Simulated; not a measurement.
The system is zigzag BAs nanoribbon (N = 2, H edges).

The cell holds 6 atoms: 2 H, 2 B and 2 As. Cell: a = 13.570 Å, b = 7.000 Å, c = 3.395 Å, α = 90.0°, β = 90.0°, γ = 90.0°. Vacuum lies along a and b. The structure's axis is c.

```xyz
6
Lattice="13.5700 0.0000 0.0000 0.0000 7.0000 0.0000 0.0000 0.0000 3.3954" Properties=species:S:1:pos:R:3
H     3.4959    3.5000    0.0000
B     4.6902    3.5000    0.0000
As    8.5284    3.5000    0.0000
H    10.0308    3.5000    0.0000
As    5.6448    3.5000    1.6977
B     7.6199    3.5000    1.6977
```

Level of theory: DFT PBE, plane waves, PAW; channels and complex bands of a perfect wire. Run with cutoff 420 eV, 1×1×24 k-mesh, smearing width 0.05 eV.

Q: What does the calculation give for the electronic bands?

The 38 valence electrons fill 19 bands exactly, which allows a gap. The path shows a direct gap of 1.20 eV (valence top between Γ and Z, conduction bottom between Γ and Z).

The electronic bands at the labelled points (eV, zero at the Fermi level):

```csv
point,band 16,band 17,band 18,band 19,band 20,band 21,band 22,band 23
Γ,-3.68,-3.15,-2.49,-2.29,2.34,2.37,2.81,3.08
halfway,-4.51,-3.52,-3.00,-1.57,1.81,2.76,3.81,3.88
Z,-4.58,-4.57,-1.42,-0.68,0.68,1.37,2.79,3.27
```

Measured cost: 84 s on 8 threads of Intel Xeon 6975P-C (Granite Rapids), shared host (SCF, transmission, bands and DOS, PBE, BAsH, 6 atoms, k-mesh 1×1×24, cutoff 420 eV).

[Logs are printed without paths, hosts, clocks, repeated set-up lines and the standing remarks that a program may print on its own settings, such as how far it seeks lower states.]

[Hosts, paths, dates, database ids (printed as entryN), source tags and the programs' standing remarks are cut or masked in the printed files.]
